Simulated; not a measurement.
Computed results, one entry a study.

### A hypothetical structure for YAl3Au

Symmetry: I4mm, No. 107, tetragonal system. Conventional cell: a = 4.197 Å, b = 4.197 Å, c = 11.196 Å, α = 90.00°, β = 90.00°, γ = 90.00°. Nearest to Au lie 5 Al at 2.46 to 2.57 Å and 4 Y at 3.30 Å. Nearest to Y lie 8 Al at 3.14 to 3.41 Å and 4 Au at 3.30 Å. Nearest to Al lie 2 Au at 2.57 Å and 6 Al at 2.67 to 2.97 Å and 2 Y at 3.41 Å. Nearest to Al lie 1 Au at 2.46 Å and 4 Al at 2.67 Å and 4 Y at 3.14 Å. Farther neighbours are not listed.

```xyz
5
Lattice="-2.0985 2.0985 5.5981 2.0985 -2.0985 5.5981 2.0985 2.0985 -5.5981" Properties=species:S:1:pos:R:3 pbc="T T T"
Au    0.0000    0.0000    6.9189
Y     0.0000    0.0000   11.0845
Al    0.0000    2.0985    2.8018
Al    2.0985    0.0000    2.8018
Al    0.0000    0.0000    4.4565
```

```
method               : DFT, PBE, plane-wave PAW, files of the set soft_1, scalar-relativistic, no spin, cell and ions relaxed at zero pressure; PAW set soft_1
program              : unnamed code
settings             : cutoff 420 eV, 9×9×9 k-mesh, Fermi-Dirac occupations, smearing width 0.05 eV, PAW set soft 1
cost                 : 1 run, 32 s in all on 4 threads of Arm Neoverse V1, shared host (the runs of this entry)
notes                : Spin-orbit coupling is left out, which can matter for elements this heavy.
space group, relaxed : I4mm
conventional cell    : a = 4.197, b = 4.197, c = 11.196 Å; α = 90.0°, β = 90.0°, γ = 90.0°
volume per atom      : 19.72 Å³ (guess 19.77)
```

YAl3Au relaxes to I4mm with a = 4.197, b = 4.197 and c = 11.196 Å. The guessed volume was near the relaxed one.

[Logs are printed without paths, hosts, clocks, repeated set-up lines and the standing remarks that a program may print on its own settings, such as how far it seeks lower states.]

[Hosts, paths, dates, database ids (printed as entryN), source tags and the programs' standing remarks are cut or masked in the printed files.]
